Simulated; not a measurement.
**What other settings do to the phonons of (BaO)3(AgCl)1 [001] superlattice, started as rocksalt type**

Which inputs matter for the phonons of (BaO)3(AgCl)1 [001] superlattice, started as rocksalt type, and which break the run?

Calculated with an electronic-structure code; DFT PBEsol, scalar-relativistic, plane waves, PAW.

Report form: the programs' logs are mostly left out.

The structure was built from a prototype and need not be the compound's stable phase.

## 1. The structure

The structure is tetragonal, space group P4/mmm (No. 123). The conventional cell has a = 3.825 Å, b = 3.825 Å, c = 11.591 Å, α = 90.00°, β = 90.00°, γ = 90.00°. Nearest to Ag lie 4 Cl at 2.70 Å. Nearest to Ba lie 5 O at 2.71 to 2.75 Å and 1 Cl at 3.05 Å. Nearest to Ba lie 6 O at 2.68 to 2.70 Å. Nearest to Cl lie 4 Ag at 2.70 Å and 2 Ba at 3.05 Å. O has 5 Ba at 2.68 to 2.71 Å nearest. Nearest to O lie 6 Ba at 2.70 to 2.75 Å. Farther neighbours and most contacts between anions are not listed.

## 2. Modes at Γ

The cell comes from relaxations at this level that are not shown. The zone centre is the only wavevector solved here; it holds the modes that light can see, as far as symmetry allows. The response to a homogeneous field gives the Born charges and the dielectric tensor.

File input.yaml:

```yaml
crystal:
  lattice:
    - [2.7043451337, 2.7043451337, 0.0]
    - [-2.7043451337, 2.7043451337, 0.0]
    - [0.0, 0.0, 11.5908423673]
  atoms:
    - { symbol: Ag, position: [0.5, 0.5, 0.75] }
    - { symbol: Ba, position: [0.0, 0.0, 0.0128676196] }
    - { symbol: Ba, position: [0.5, 0.5, 0.25] }
    - { symbol: Ba, position: [0.0, 0.0, 0.4871323804] }
    - { symbol: Cl, position: [1.0, 0.0, 0.75] }
    - { symbol: O, position: [0.5, 0.5, 0.0185391162] }
    - { symbol: O, position: [1.0, 0.0, 0.25] }
    - { symbol: O, position: [0.5, 0.5, 0.4814608838] }
kpoints:
  mp_grid: { grid: [8, 8, 4] }
hamiltonian:
  xc: pbesol
scf:
  occupations: { method: fixed }
output:
  eigenvalues: true
phonons:
  method: dfpt
  dielectric: true
  rigid_motions: translations
```

Launch:

```
$ dft run input.yaml --threads 8 --pin off --max-ram 14336MiB --backend cpu --events-out ev --progress --plain --runs-dir out
```

Run time: 3.1 min. Hardware: 8 threads of Arm Neoverse V1, shared host; peak memory 3.1 GiB; 23 min of CPU time.

This step gave:

* gap on the k-mesh: 0.3884 eV
* volume per atom: 21.19 Å³
* sum-rule residual before enforcement: 3.17e-4 eV/Å²
* miss of the charge sum rule: 0.03060 e
* estimated error of the dielectric tensor: 0.04304
* estimated error of the Born charges: 0.02691 e
* point group: 4/mmm
* highest optical mode at the zone centre (no LO-TO term): 284.1 cm⁻¹
* lowest optical zone-centre mode: -100.8 cm⁻¹
* mean high-frequency dielectric constant: 5.089
* largest Born charge (third of the trace): 2.848 e
* top of the zone-centre spectrum with the field: 349.0 cm⁻¹

Without the LO-TO term. Patterns of degenerate modes are one choice out of their space. Modes at Γ, with each element's share of the kinetic energy (negative means imaginary):

| mode | frequency (cm⁻¹) | symmetry | Ag % | Ba % | Cl % | O % |
| --- | --- | --- | --- | --- | --- | --- |
| 1 | -100.8 | A2u | 66 | 5 | 1 | 28 |
| 2 | 0.0 | acoustic | 18 | 68 | 6 | 8 |
| 3 | 0.0 | acoustic | 18 | 68 | 6 | 8 |
| 4 | 0.0 | acoustic | 18 | 68 | 6 | 8 |
| 5 | 28.6 | Eu | 54 | 25 | 20 | 1 |
| 6 | 28.6 | Eu | 54 | 25 | 20 | 1 |
| 7 | 48.7 | Eg | 0 | 95 | 0 | 5 |
| 8 | 48.7 | Eg | 0 | 95 | 0 | 5 |
| 9 | 76.1 | Eu | 0 | 95 | 0 | 4 |
| 10 | 76.1 | Eu | 0 | 95 | 0 | 4 |
| 11 | 100.8 | A1g | 0 | 91 | 0 | 9 |
| 12 | 121.5 | A2u | 0 | 90 | 3 | 7 |
| 13 | 125.0 | Eu | 27 | 1 | 62 | 10 |
| 14 | 125.0 | Eu | 27 | 1 | 62 | 10 |
| 15 | 148.5 | Eu | 0 | 6 | 12 | 82 |
| 16 | 148.5 | Eu | 0 | 6 | 12 | 82 |
| 17 | 149.9 | A2u | 15 | 20 | 1 | 64 |
| 18 | 152.7 | Eg | 0 | 5 | 0 | 95 |
| 19 | 152.7 | Eg | 0 | 5 | 0 | 95 |
| 20 | 162.3 | Eu | 0 | 5 | 0 | 95 |
| 21 | 162.3 | Eu | 0 | 5 | 0 | 95 |
| 22 | 198.9 | A2u | 0 | 8 | 54 | 38 |
| 23 | 259.7 | A2u | 1 | 9 | 35 | 55 |
| 24 | 284.1 | A1g | 0 | 9 | 0 | 91 |

Displacements in mode 1 (-100.8 cm⁻¹), the largest set to 1:
```
Ag1  0.00  0.00  0.87
Ba2  0.00  0.00 -0.12
Ba3  0.00  0.00 -0.12
Ba4  0.00  0.00 -0.12
Cl5  0.00  0.00 -0.21
O6   0.00  0.00 -1.00
O7   0.00  0.00 -0.33
O8   0.00  0.00 -1.00
```

Displacements in mode 5 (28.6 cm⁻¹), the largest set to 1:
```
Ag1  0.91  0.95  0.00
Ba2 -0.29 -0.30  0.00
Ba3 -0.36 -0.37  0.00
Ba4 -0.29 -0.30  0.00
Cl5  0.96  1.00  0.00
O6   0.04  0.04  0.00
O7  -0.28 -0.29  0.00
O8   0.04  0.04  0.00
```

Before it was imposed, the acoustic sum rule was missed by 3.2e-4 eV/Å² and the charge sum rule by 0.031 e. The charge miss is large and points to the mesh or the basis. The lowest optical mode is imaginary, 100.8i cm⁻¹, so the energy falls along it.

The log warns of the k mesh: “the force constants stand on the 8×8×4 k-mesh, whose period is 13.76 times the interband length at k = (0.0000, 0.0000, 0.0000), direct gap 0.703 eV, under 14: take them and everything formed from them as unconverged”.

## 3. Test: Raman by displacements

The change under test: Raman by displacements. Against the base run the input also has a cap on SCF iterations.

Changes to input.yaml since step 2:

```diff
@@ -20,2 +20,3 @@
   occupations: { method: fixed }
+  max_iter: 100
 output:
@@ -23,4 +24,6 @@
 phonons:
-  method: dfpt
+  method: fd
   dielectric: true
   rigid_motions: translations
+  supercell: [1, 1, 1]
+  raman: true
```

It took 0.02 s on 8 threads; peak memory 0.031 GiB.

The program refused the input before any cycle.

The program's message: “Error: invalid value for `phonons.raman`: set with method: fd — Raman tensors are formed of the response to a field inside a basis, which finite displacements do not solve; remove raman or use method: …”

The fault put into the input: Raman tensors asked of finite displacements.

## 4. Test: a typed displacement of 0.002 Å

The change under test: a typed displacement of 0.002 Å. A short step drowns in force noise and a long one picks up anharmonic terms. Against the base run the input also has finite displacements, to which this key belongs, in place of linear response, in the unit cell and no field response.

Changes to input.yaml since step 3:

```diff
@@ -20,3 +20,2 @@
   occupations: { method: fixed }
-  max_iter: 100
 output:
@@ -25,5 +24,3 @@
   method: fd
-  dielectric: true
-  rigid_motions: translations
   supercell: [1, 1, 1]
-  raman: true
+  amplitude: 0.002
```

It took 67 s on 8 threads; peak memory 0.99 GiB.

Numbers from this step:

| Property | Result |
| --- | --- |
| sum-rule residual before enforcement | 5.16e-4 eV/Å² |

Without the LO-TO term. Patterns of degenerate modes are one choice out of their space. Modes at Γ, with each element's share of the kinetic energy (negative means imaginary):

(Unchanged from step 2.)

With finite displacements and a typed displacement of 0.002 Å in place of linear response, the modes at Γ move by less than 0.1 cm⁻¹.

## 5. Outcome

| Quantity | Value |
| --- | --- |
| highest optical mode at the zone centre (no LO-TO term), base | 284 cm⁻¹ |
| lowest optical zone-centre mode, base | -101 cm⁻¹ |
| highest optical mode at the zone centre (no LO-TO term), a typed displacement of 0.002 Å | 284 cm⁻¹ |
| lowest optical zone-centre mode, a typed displacement of 0.002 Å | -101 cm⁻¹ |

With Raman by displacements the run was refused at the start: Raman tensors asked of finite displacements. With finite displacements and a typed displacement of 0.002 Å in place of linear response, the modes at Γ move by less than 0.1 cm⁻¹. The base run itself has imaginary modes: it ran to its end, but the structure is not a minimum. With the field response the log warns that the k mesh is coarse for the force constants too, so the frequencies may not be converged. Spin-orbit coupling is left out, which can matter for the heavy elements here. The starting cell was built on a prototype and not taken from a measurement, so the phase need not exist. These are harmonic frequencies at zero temperature: anharmonic shifts, linewidths and thermal expansion are left out.

[Logs are printed without paths, hosts, clocks, repeated set-up lines and the standing remarks that a program may print on its own settings, such as how far it seeks lower states.]

[Hosts, paths, dates, database ids (printed as entryN), source tags and the programs' standing remarks are cut or masked in the printed files.]
